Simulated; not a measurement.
# puckered SnS bilayer, AB: gap against displacement field D/eps0, fitted and tested on a withheld row

System: puckered SnS bilayer, AB, 4 Sn and 4 S in the cell. Cell as run: a = 4.178, b = 4.042, c = 46.838 Å, angles 90.0, 90.0, 90.0°, 8 atoms. From the study “The puckered SnS bilayer (AB) between two gates”.

Method: plane-wave DFT, PBE-D3(BJ), built-in PAW; response to a displacement field between two gates. The program's warnings: xc potential rough in thin density. Spin-orbit coupling is left out, which matters for the bands of elements this heavy.

The smaller of the gaps on the path and on the k-mesh, counted as 0 under 0.03 eV.

Results; the value marked ? is withheld:

```tsv
displacement field D/eps0 (V/nm)	gap (eV)
-1.8095	1.1735
0	?
0.90476	1.1795
1.8095	1.1735
2.7143	1.1636
3.619	1.1499
```

Q: Choose a law, fit it, and give the withheld gap (displacement field D/eps0 = 0 V/nm).

**Law.** A field shifts band edges to first order where they sit on different layers and to second order through mixing, so the gap is fitted as a parabola in the field. In symbols, E_g = c0 + c1 D + c2 D², with gap in eV.

**Fit.** Least squares on 5 rows gives c0 = 1.18141, c1 = 4.4240e-6 and c2 = -0.0024103.

```tsv
displacement field D/eps0 (V/nm)	computed	fit	computed − fit
-1.8095	1.1735	1.17351	-0.00001
0.90476	1.1795	1.17944	0.00006
1.8095	1.1735	1.17353	-0.00003
2.7143	1.1636	1.16366	-0.00006
3.619	1.1499	1.14986	0.00004
```

The linear term is 4.4e-6 eV per V/nm and the quadratic one -0.00241 eV per (V/nm)².

**Prediction.** At displacement field D/eps0 = 0 V/nm the law predicts 1.18141 eV. The computed value is 1.1810 eV, 0.00041 below the prediction (under 0.1 % of it). The row lies between fitted rows, so this is an interpolation. The miss is 9.1 times the rms residual of the fit, 0.00005.

Measured cost of this study's runs, whether or not they are used above (PBE-D3(BJ), SnS, 8 atoms, k-mesh 18×18×1, cutoff 420 eV), all on 4 threads of Intel Xeon Platinum 8488C (Sapphire Rapids), shared host:

| run | runs | wall time |
| --- | --- | --- |
| SCF, bands and DOS | 3 | 2.5 to 3 min each |
| SCF and bands | 3 | 2.6 to 2.7 min each |

[Logs are printed without paths, hosts, clocks, repeated set-up lines and the standing remarks that a program may print on its own settings, such as how far it seeks lower states.]

[Hosts, paths, dates, database ids (printed as entryN), source tags and the programs' standing remarks are cut or masked in the printed files.]

[Maps of the electrostatic potential energy from the program leave out the sawtooth potential of an applied field or a dipole correction, so their vacuum need not be flat; planar profiles and work functions include it.]
